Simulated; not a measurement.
## The 1T-ZrS2 monolayer under a gate

How does the 1T-ZrS2 monolayer take up charge from its gate?

Main program and level: unnamed code; plane-wave DFT, PBE-D3(BJ), built-in PAW (set soft_1); PAW set soft_1, in the first sound run; inputs show where later runs differ.

**1. Set-up**

The cell holds 3 atoms: 2 S and 1 Zr. Cell: a = 3.680 Å, b = 3.680 Å, c = 37.351 Å, α = 90.0°, β = 90.0°, γ = 120.0°. Vacuum lies along c.

**2. Relaxing the slab**

The starting cell is a guess, so the in-plane lattice and the atoms are relaxed first, with the slab cut off from its images along the normal.

Input file input.yaml:

```yaml
crystal:
  lattice:
    - [3.68, 0.0, 0.0]
    - [-1.84, 3.1869734859, 0.0]
    - [0.0, 0.0, 37.3508041319]
  atoms:
    - { symbol: S, position: [0.6666666667, 0.3333333333, 0.4578214686] }
    - { symbol: Zr, position: [0.0, 0.0, 0.5] }
    - { symbol: S, position: [0.3333333333, 0.6666666667, 0.5421785314] }
  periodic: [true, true, false]
kpoints:
  mp_grid: { grid: [12, 12, 1] }
hamiltonian:
  xc: pbe
  dispersion: d3bj
  pseudopotentials: { kind: paw, paw: { folder: soft_1 } }
scf:
  occupations: { method: fermi_dirac, width: 0.05 }
  convergence: { dr2_threshold: 1.0e-09 }
relax:
  f_tol: 0.004
  max_steps: 90
  cell: {}
output:
  write_potential: true
  write_density: true
  volumetric_format: npy
```

The run is started by

```sh
> dft run input.yaml --threads 4 --pin off --max-ram 8192MiB --backend cpu --events-out ev --progress --plain --runs-dir out
```

Numbers of over 12 decimals in the logs are rounded to 6 here.

The log of the run:

```text
Warning: relax.cell: scf.convergence.dr2_threshold = 1e-9 eV is looser than the 1.73466907448e-10 eV advised for a relaxation that steers and ends on the stress (1e-10 eV for each atom of the cell: 3, times the square of relax.cell.stress_2d_tol = 0.05 N/m over 13.2 Å (the atoms' height at the walk's start and 5 Å past either face), 3.802e-2 GPa, over a crystal's default 0.05). What an SCF threshold leaves in a stress goes as its square root, and in the free energy as the threshold itself, and one threshold admits the most on a small cell: [figures from the program's tests cut] Set scf.convergence.dr2_threshold to 1.73466907448e-10 eV or tighter. [rest of the remark cut]
Engine: dft, x86_64-unknown-linux-gnu
Pseudopotentials: kind: paw
Pseudopotential: S, paw, valence charge 6, recommended cutoff 420 eV (normal), soft_1/S.paw
Pseudopotential: Zr, paw, valence charge 12, recommended cutoff 420 eV (normal), soft_1/Zr.paw
Functional definition: PBE
  parameter kappa = 0.804
  parameter beta = 0.066725
  exchange = pbe_x(kappa = kappa, mu = beta*pi^2/3)
  correlation = pbe_c(beta = beta)
Crystal: 3 atoms, lattice volume = 438.053 Å³
Basis set: ecut = 420 eV, 8561 PW (Γ), exchange–correlation on 50×50×500 points (8 copies of the dense FFT grid, shifted against one another)
Bands: 16, of which v1, the nominal top of the filled ones, is band 12 counted from 1 (11 counted from 0)
Symmetry: 12 space group operations
Space group: P-3m1 (ITA 164), of the structure as read, at distance tolerance 7.6e-5 Å
k-points: 19 of 144
Non-local potential: S, projectors of the file, l = 0: 2, l = 1: 2, l = 2: 1
Non-local potential: Zr, projectors of the file, l = 0: 3, l = 1: 2, l = 2: 2, l = 3: 1
PAW form: soft (Blöchl's): semilocal exchange-correlation on the pseudo side does not see the compensation charge
PAW one-centre angular grid: S, 110 points (default); XC on 64 Gauss nodes
PAW one-centre angular grid: Zr, 590 points (default); XC on 64 Gauss nodes
Initial density: superposition of atomic densities (neutral atoms: chi_scale 0, normalization atom)
Initial wavefunctions: pseudopotential atomic-orbital guess
Functional: x = pbe(κ = 0.804, μ = 0.219515), c = pbe(β = 0.066725)
SCF iter   1: F=—  HF=-5994.068072 eV  |F-HF|=—  |Δ(HF+E_count)|=         —  Δρ=2.02e-2  dr2=3.17e0  ethr=3.10e-3  ⟨swp⟩=16.5  Hψ=3135  notcnv=0
preconditioner: auto → Resta (q_TF=auto, 1.681 Å⁻¹)  ε∞=1.7  [insulator: Δε(μ)=1.760 eV  Ē_g=8.261 eV  σ=0.050 eV  W_gap=1.00  n_scr=18 (ndim 8)  ℏωp=7.1 eV  f_vac=0.800  D(μ)=0.00/eV (n_scr^D=0)  ε∞_Penn≈1.7  vacuum switching on, ρ_ref=4.9e-3 e/Å³]
SCF iter   2: F=—  HF=-5993.403135 eV  |F-HF|=—  |Δ(HF+E_count)|=   6.65e-1  Δρ=1.07e-2  dr2=1.30e0  ethr=3.10e-3  ⟨swp⟩=5.2  Hψ=1027  notcnv=0
SCF iter   3: F=—  HF=-5993.229953 eV  |F-HF|=—  |Δ(HF+E_count)|=   1.73e-1  Δρ=5.63e-3  dr2=1.92e-1  ethr=3.10e-3  ⟨swp⟩=4.3  Hψ=741  notcnv=0
SCF iter   4: F=—  HF=-5993.209706 eV  |F-HF|=—  |Δ(HF+E_count)|=   2.02e-2  Δρ=2.46e-3  dr2=2.52e-2  ethr=8.01e-4  ⟨swp⟩=2.1  Hψ=545  notcnv=0
SCF iter   5: F=—  HF=-5993.212075 eV  |F-HF|=—  |Δ(HF+E_count)|=   2.37e-3  Δρ=5.65e-4  dr2=1.36e-3  ethr=1.05e-4  ⟨swp⟩=3.1  Hψ=648  notcnv=0
SCF iter   6: F=—  HF=-5993.212138 eV  |F-HF|=—  |Δ(HF+E_count)|=   6.31e-5  Δρ=1.06e-4  dr2=8.74e-5  ethr=5.66e-6  ⟨swp⟩=3.1  Hψ=604  notcnv=0
SCF iter   7: F=—  HF=-5993.212102 eV  |F-HF|=—  |Δ(HF+E_count)|=   3.65e-5  Δρ=2.27e-5  dr2=2.84e-6  ethr=3.64e-7  ⟨swp⟩=3.2  Hψ=597  notcnv=0
SCF iter   8: F=—  HF=-5993.212105 eV  |F-HF|=—  |Δ(HF+E_count)|=   3.12e-6  Δρ=9.08e-6  dr2=4.21e-7  ethr=1.18e-8  ⟨swp⟩=3.3  Hψ=692  notcnv=0
SCF iter   9: F=—  HF=-5993.212077 eV  |F-HF|=—  |Δ(HF+E_count)|=   2.76e-5  Δρ=2.06e-6  dr2=2.05e-8  ethr=1.75e-9  ⟨swp⟩=2.8  Hψ=506  notcnv=0
SCF iter  10: F=-5993.212077 eV  HF=-5993.212077 eV  |F-HF|=1.36e-10  |Δ(HF+E_count)|=   2.62e-9  Δρ=3.56e-7  dr2=5.80e-10  ethr=4.17e-12  ⟨swp⟩=11.4  Hψ=2914  notcnv=0
SCF 1 converged in 10 iterations: F = -5993.212077 eV  dr2 = 5.80e-10
  greatest PAW one-centre occupation: 0.996 electrons in one spin orbital (limit 2), on the Zr atom at site 1 (counted from 0), in its partial waves of l = 0
relax step   1: F+E_penalty+E_count = -5993.21207732 eV  Δ(F+E_penalty+E_count) = +0.000e0 eV  max|allowed force component| = 1.356e0 eV/Å  Δτ_max = 0.0000 Å  P = -3.593 N/m  Ω = 438.053 Å³  fix = [c, alpha, beta]  reactions: c +0.000 N/m  (10 SCF iters, accepted)
Crystal: 3 atoms, lattice volume = 434.459 Å³
Basis set: ecut = 420 eV, 8441 PW (Γ), exchange–correlation on 50×50×500 points (8 copies of the dense FFT grid, shifted against one another)
Initial density: handed on by an earlier stage of this run
Initial wavefunctions: those handed on with the density
iter 1 solved again at ethr=1.17e-3 eV; its pass at ethr=3.10e-3 eV (dr2=2.80e-1 eV) is discarded
SCF iter   1: F=—  HF=-5993.413813 eV  |F-HF|=—  |Δ(HF+E_count)|=         —  Δρ=4.48e-3  dr2=3.37e-1  ethr=1.17e-3  ⟨swp⟩=2.0  Hψ=3402  notcnv=0
preconditioner: auto → Resta (q_TF=auto, 1.684 Å⁻¹)  ε∞=1.8  [insulator: Δε(μ)=1.262 eV  Ē_g=7.770 eV  σ=0.050 eV  W_gap=1.00  n_scr=20 (ndim 8)  ℏωp=7.1 eV  f_vac=0.820  D(μ)=0.00/eV (n_scr^D=0)  ε∞_Penn≈1.8  vacuum switching on, ρ_ref=4.4e-3 e/Å³]
SCF iter   2: F=—  HF=-5993.362102 eV  |F-HF|=—  |Δ(HF+E_count)|=   5.17e-2  Δρ=2.94e-3  dr2=9.80e-2  ethr=1.17e-3  ⟨swp⟩=3.6  Hψ=643  notcnv=0
SCF iter   3: F=—  HF=-5993.340969 eV  |F-HF|=—  |Δ(HF+E_count)|=   2.11e-2  Δρ=8.99e-4  dr2=3.37e-3  ethr=4.08e-4  ⟨swp⟩=4.4  Hψ=787  notcnv=0
SCF iter   4: F=—  HF=-5993.340778 eV  |F-HF|=—  |Δ(HF+E_count)|=   1.91e-4  Δρ=2.96e-4  dr2=3.26e-4  ethr=1.40e-5  ⟨swp⟩=3.4  Hψ=669  notcnv=0
SCF iter   5: F=—  HF=-5993.340782 eV  |F-HF|=—  |Δ(HF+E_count)|=   3.15e-6  Δρ=6.24e-5  dr2=2.37e-5  ethr=1.36e-6  ⟨swp⟩=3.3  Hψ=627  notcnv=0
SCF iter   6: F=—  HF=-5993.340815 eV  |F-HF|=—  |Δ(HF+E_count)|=   3.31e-5  Δρ=1.36e-5  dr2=9.57e-7  ethr=9.89e-8  ⟨swp⟩=3.7  Hψ=715  notcnv=0
SCF iter   7: F=—  HF=-5993.340788 eV  |F-HF|=—  |Δ(HF+E_count)|=   2.71e-5  Δρ=2.99e-6  dr2=3.85e-8  ethr=3.99e-9  ⟨swp⟩=3.5  Hψ=679  notcnv=0
SCF iter   8: F=—  HF=-5993.340788 eV  |F-HF|=—  |Δ(HF+E_count)|=   2.42e-8  Δρ=3.89e-7  dr2=1.18e-9  ethr=4.17e-12  ⟨swp⟩=12.0  Hψ=2990  notcnv=0
SCF iter   9: F=-5993.340788 eV  HF=-5993.340788 eV  |F-HF|=2.00e-11  |Δ(HF+E_count)|=  2.37e-10  Δρ=3.29e-8  dr2=6.87e-12  ethr=4.17e-12  ⟨swp⟩=11.0  Hψ=2105  notcnv=0
SCF 2 converged in 9 iterations: F = -5993.340788 eV  dr2 = 6.87e-12
  greatest PAW one-centre occupation: 0.997 electrons in one spin orbital (limit 2), on the Zr atom at site 1 (counted from 0), in its partial waves of l = 0
relax step   2: F+E_penalty+E_count = -5993.34078761 eV  Δ(F+E_penalty+E_count) = -1.287e-1 eV  max|allowed force component| = 8.182e-1 eV/Å  Δτ_max = 0.1950 Å  P = +1.663 N/m  Ω = 434.459 Å³  energy of the carried Pulay correction = +2.903e-5 eV  fix = [c, alpha, beta]  reactions: c +0.000 N/m  (9 SCF iters, accepted)
Crystal: 3 atoms, lattice volume = 433.833 Å³
Basis set: ecut = 420 eV, 8417 PW (Γ), exchange–correlation on 50×50×500 points (8 copies of the dense FFT grid, shifted against one another)
iter 1 solved again at ethr=2.42e-4 eV; its pass at ethr=3.10e-3 eV (dr2=5.80e-2 eV) is discarded
SCF iter   1: F=—  HF=-5993.409179 eV  |F-HF|=—  |Δ(HF+E_count)|=         —  Δρ=1.80e-3  dr2=5.44e-2  ethr=2.42e-4  ⟨swp⟩=2.5  Hψ=3036  notcnv=0
preconditioner: auto → Resta (q_TF=auto, 1.684 Å⁻¹)  ε∞=1.8  [insulator: Δε(μ)=1.196 eV  Ē_g=7.796 eV  σ=0.050 eV  W_gap=1.00  n_scr=20 (ndim 8)  ℏωp=7.1 eV  f_vac=0.813  D(μ)=0.00/eV (n_scr^D=0)  ε∞_Penn≈1.8  vacuum switching on, ρ_ref=4.4e-3 e/Å³]
SCF iter   2: F=—  HF=-5993.402506 eV  |F-HF|=—  |Δ(HF+E_count)|=   6.67e-3  Δρ=1.31e-3  dr2=2.24e-2  ethr=2.27e-4  ⟨swp⟩=3.9  Hψ=651  notcnv=0
SCF iter   3: F=—  HF=-5993.398249 eV  |F-HF|=—  |Δ(HF+E_count)|=   4.26e-3  Δρ=3.84e-4  dr2=6.37e-4  ethr=9.34e-5  ⟨swp⟩=3.2  Hψ=612  notcnv=0
SCF iter   4: F=—  HF=-5993.398199 eV  |F-HF|=—  |Δ(HF+E_count)|=   5.05e-5  Δρ=1.17e-4  dr2=4.73e-5  ethr=2.65e-6  ⟨swp⟩=3.6  Hψ=685  notcnv=0
SCF iter   5: F=—  HF=-5993.398218 eV  |F-HF|=—  |Δ(HF+E_count)|=   1.95e-5  Δρ=2.84e-5  dr2=2.94e-6  ethr=1.97e-7  ⟨swp⟩=2.4  Hψ=516  notcnv=0
SCF iter   6: F=—  HF=-5993.398216 eV  |F-HF|=—  |Δ(HF+E_count)|=   2.27e-6  Δρ=5.09e-6  dr2=1.33e-7  ethr=1.23e-8  ⟨swp⟩=3.2  Hψ=642  notcnv=0
SCF iter   7: F=—  HF=-5993.398188 eV  |F-HF|=—  |Δ(HF+E_count)|=   2.77e-5  Δρ=8.74e-7  dr2=2.43e-9  ethr=5.53e-10  ⟨swp⟩=3.3  Hψ=633  notcnv=0
SCF iter   8: F=-5993.398188 eV  HF=-5993.398188 eV  |F-HF|=4.55e-10  |Δ(HF+E_count)|=   1.32e-9  Δρ=3.78e-7  dr2=7.84e-10  ethr=4.17e-12  ⟨swp⟩=12.6  Hψ=2540  notcnv=0
SCF 3 converged in 8 iterations: F = -5993.398188 eV  dr2 = 7.84e-10
relax step   3: F+E_penalty+E_count = -5993.39818850 eV  Δ(F+E_penalty+E_count) = -5.740e-2 eV  max|allowed force component| = 5.566e-2 eV/Å  Δτ_max = 0.0769 Å  P = -0.477 N/m  Ω = 433.833 Å³  energy of the carried Pulay correction = +3.412e-5 eV  fix = [c, alpha, beta]  reactions: c -0.000 N/m  (8 SCF iters, accepted)
[...]
relax step   4: F+E_penalty+E_count = -5993.39932109 eV  Δ(F+E_penalty+E_count) = -1.133e-3 eV  max|allowed force component| = 5.832e-3 eV/Å  Δτ_max = 0.0002 Å  P = -0.131 N/m  Ω = 431.663 Å³  energy of the carried Pulay correction = +5.179e-5 eV  fix = [c, alpha, beta]  reactions: c -0.000 N/m  (6 SCF iters, accepted)
[...]
relax step   5: F+E_penalty+E_count = -5993.39944076 eV  Δ(F+E_penalty+E_count) = -1.197e-4 eV  max|allowed force component| = 8.660e-4 eV/Å  Δτ_max = 0.0016 Å  P = +0.002 N/m  Ω = 430.571 Å³  energy of the carried Pulay correction = +6.072e-5 eV  fix = [c, alpha, beta]  reactions: c +0.000 N/m  (6 SCF iters, accepted)
Initial wavefunctions: pseudopotential atomic-orbital guess (no wavefunctions were taken with the density)
iter 1 solved again at ethr=4.54e-7 eV; its pass at ethr=3.10e-3 eV (dr2=1.09e-4 eV) is discarded
SCF iter   1: F=—  HF=-5993.399382 eV  |F-HF|=—  |Δ(HF+E_count)|=         —  Δρ=4.77e-6  dr2=2.43e-8  ethr=4.54e-7  ⟨swp⟩=6.0  Hψ=4602  notcnv=0
eigensolver tolerance schedule: the retry pair's looser diagonalisation over-reported the residual by 4476.59 of it (diagonalisation noise at 1.90 of the residual, at the tolerance the schedule requests for it); recorded, not acted on — ethr = c·dr2/N_el stays at c = 1.0e-1
preconditioner: auto → Resta (q_TF=auto, 1.686 Å⁻¹)  ε∞=1.8  [insulator: Δε(μ)=1.104 eV  Ē_g=7.766 eV  σ=0.050 eV  W_gap=1.00  n_scr=20 (ndim 8)  ℏωp=7.2 eV  f_vac=0.814  D(μ)=0.00/eV (n_scr^D=0)  ε∞_Penn≈1.8  vacuum switching on, ρ_ref=4.4e-3 e/Å³]
SCF iter   2: F=—  HF=-5993.399374 eV  |F-HF|=—  |Δ(HF+E_count)|=   8.77e-6  Δρ=2.59e-6  dr2=2.13e-8  ethr=1.01e-10  ⟨swp⟩=5.8  Hψ=1107  notcnv=0
SCF iter   3: F=—  HF=-5993.399374 eV  |F-HF|=—  |Δ(HF+E_count)|=   1.23e-9  Δρ=1.73e-6  dr2=1.92e-9  ethr=8.89e-11  ⟨swp⟩=2.2  Hψ=424  notcnv=0
SCF iter   4: F=-5993.399374 eV  HF=-5993.399374 eV  |F-HF|=7.49e-10  |Δ(HF+E_count)|=   4.88e-9  Δρ=6.18e-7  dr2=3.04e-10  ethr=4.17e-12  ⟨swp⟩=18.2  Hψ=2969  notcnv=0
SCF 6 converged in 4 iterations: F = -5993.399374 eV  dr2 = 3.04e-10
relax step   6: F+E_penalty+E_count = -5993.39937364 eV  Δ(F+E_penalty+E_count) = +6.712e-5 eV  max|allowed force component| = 8.982e-4 eV/Å  Δτ_max = 0.0000 Å  P = +0.002 N/m  Ω = 430.571 Å³  fix = [c, alpha, beta]  reactions: c +0.000 N/m  stress off target by 2.10e-3 N/m on what of the cell is left free  SCF on the basis re-selected at this cell (its energy is not comparable with the rows above)  (4 SCF iters)
basis re-selected at this cell: Δ(F+E_penalty+E_count) = +6.712e-5 eV, ΔP = +0.001 N/m vs the last step (what re-selecting the basis moved, of the pressure what is left beyond the Pulay correction that the steps carried, after the strain that the cell walked since its last selection, with what the two solves' SCF thresholds leave and, on support functions, any second-order correction that the steps lacked; it is no m [...]
SCF converged after 4 iterations
Free energy (F): -5993.399374 eV
Harris-Foulkes:  -5993.399374 eV  (|F-HF|=7.49e-10)
Internal energy: -5993.399373 eV  (E = F + TS)
E sigma→0 (E₀):  -5993.399373 eV
Entropy (-TS):   -0.000001 eV (-0.000 meV/atom)
Fermi energy:    -5.874563 eV
--- Per-component energies (eV) ---
  E_band       = -485.140235
  E_kinetic    = 526.803606
  E_local      = -37108.481251  (includes V_loc(G=0)·N_el)
  E_nonlocal   = 141.551655
  E_hartree    = 18208.403427
  E_xc         = -333.186862
  E_vxc        = -348.916327  (∫ρ·V_xc dr)
  E_paw        = -4180.362206  (= ΣΔE_a)
  E_vpaw       = -112.904644  (= ΣTr[D̂ρ^β])
  E_aug_tail   = -0.000024  (compensation charges beyond the density's cutoff)
  E_ewald      = 16752.608893
  E_disp       = -0.736610  (pairwise vdW)
  E_smearing   = -0.000001  (= −TS)
  E_closure    = -0.000000  (closes the sum)
  Σ components = -5993.399374   (vs F -5993.399374, Δ=0.00e0)
--- Forces (eV/Å), atoms counted from 1 ---
  atom   1  S     -0.00000000     0.00000000    -0.00089816
  atom   2  Zr     0.00000000    -0.00000000     0.00000000
  atom   3  S      0.00000000    -0.00000000     0.00089816
  max |Σ_I F_I| component: 3.70e-17 eV/Å
--- 2D stress c σ (N/m, compression-positive) ---
        0.002102       0.000000       0.000000
        0.000000       0.002102       0.000000
        0.000000       0.000000       0.000000
  P = ½ c Tr σ = 0.0021 N/m
--- Band table (eV; the first three rows and the last of 19) ---
  k-point 0: bands = [... 8 lower, -9.0189, -7.2872, -6.4031, -6.4031, -4.7210, -4.7210, -3.8300, -1.1784]
  k-point 1: bands = [... 8 lower, -8.9759, -7.1153, -6.8755, -6.6085, -4.6525, -4.4703, -3.7290, -1.5370]
  k-point 2: bands = [... 8 lower, -8.8712, -7.8112, -6.9769, -6.8637, -4.7212, -3.9829, -3.4651, -1.9140]
  k-point 18: bands = [... 8 lower, -9.5152, -8.2462, -8.2462, -7.9886, -3.9622, -3.2337, -3.2337, -1.0531]
  the weakly bound empty levels are not read free of the cell's end (no_gap_told)
--- Relaxed structure (5 steps of the walk, 5 accepted, 1 SCFs on fresh bases) ---
  F+E_penalty+E_count = -5993.39937364 eV   max|allowed force component| = 8.982e-4 eV/Å   (the final SCF, on the basis selected at the relaxed cell)
  cell:  # Å, volume = 430.5708 Å³
    - [3.648438, 0, 0]
    - [-1.824219, 3.159640, 0]
    - [0, 0, 37.3508041319]
  atoms:
    - { symbol: S, position: [0.666667, 0.333333, 0.460944] }
    - { symbol: Zr, position: [0, 0, 0.500000] }
    - { symbol: S, position: [0.333333, 0.666667, 0.539056] }
```

It took 8.4 s on 4 threads of AMD EPYC 9R14 (Zen 4), shared host; peak memory 0.79 GiB.

The steps of the relaxation:

```csv
step,energy less that of the first step (eV),largest force component (eV/Å),volume (Å³)
1,0.0000,1.3559,438.05
2,-0.1287,0.8182,434.46
3,-0.1861,0.0557,433.83
4,-0.1872,0.0058,431.66
5,-0.1874,0.0009,430.57
6*,-0.1873,0.0009,430.57
```

Relaxation steps marked * repeat the geometry before them on a plane-wave basis chosen anew for their cell, so energy and pressure can jump there.

Forces are held to the 12 operations that the run works with; a distortion that breaks them can't arise in this run.

```csv
cell as run,before,after,change
a (Å),3.680,3.648,-0.9 %
b (Å),3.680,3.648,-0.9 %
```

The atoms that moved most (Å, along periodic axes as changes of fractional coordinates times the final cell, across vacuum about the mean position):

| atom | dx | dy | dz | length |
| --- | --- | --- | --- | --- |
| S1 | 0.000 | 0.000 | 0.117 | 0.117 |
| S3 | 0.000 | 0.000 | -0.117 | 0.117 |

Final coordinates:

```cif
data_structure
_symmetry_space_group_name_H-M 'P 1'
_symmetry_Int_Tables_number 1
_cell_length_a 3.6484
_cell_length_b 3.6484
_cell_length_c 37.3508
_cell_angle_alpha 90.000
_cell_angle_beta 90.000
_cell_angle_gamma 120.000
_cell_volume 430.57
loop_
_atom_site_label
_atom_site_type_symbol
_atom_site_fract_x
_atom_site_fract_y
_atom_site_fract_z
_atom_site_occupancy
S1 S 0.66667 0.33333 0.46094 1
Zr2 Zr 0.00000 0.00000 0.50000 1
S3 S 0.33333 0.66667 0.53906 1
```

The lattice constant a goes from 3.680 to 3.648 Å.

(Continued in part 2 of 3.)

[Logs are printed without paths, hosts, clocks, repeated set-up lines and the standing remarks that a program may print on its own settings, such as how far it seeks lower states.]

[Hosts, paths, dates, database ids (printed as entryN), source tags and the programs' standing remarks are cut or masked in the printed files.]

[Maps of the electrostatic potential energy from the program leave out the sawtooth potential of an applied field or a dipole correction, so their vacuum need not be flat; planar profiles and work functions include it.]
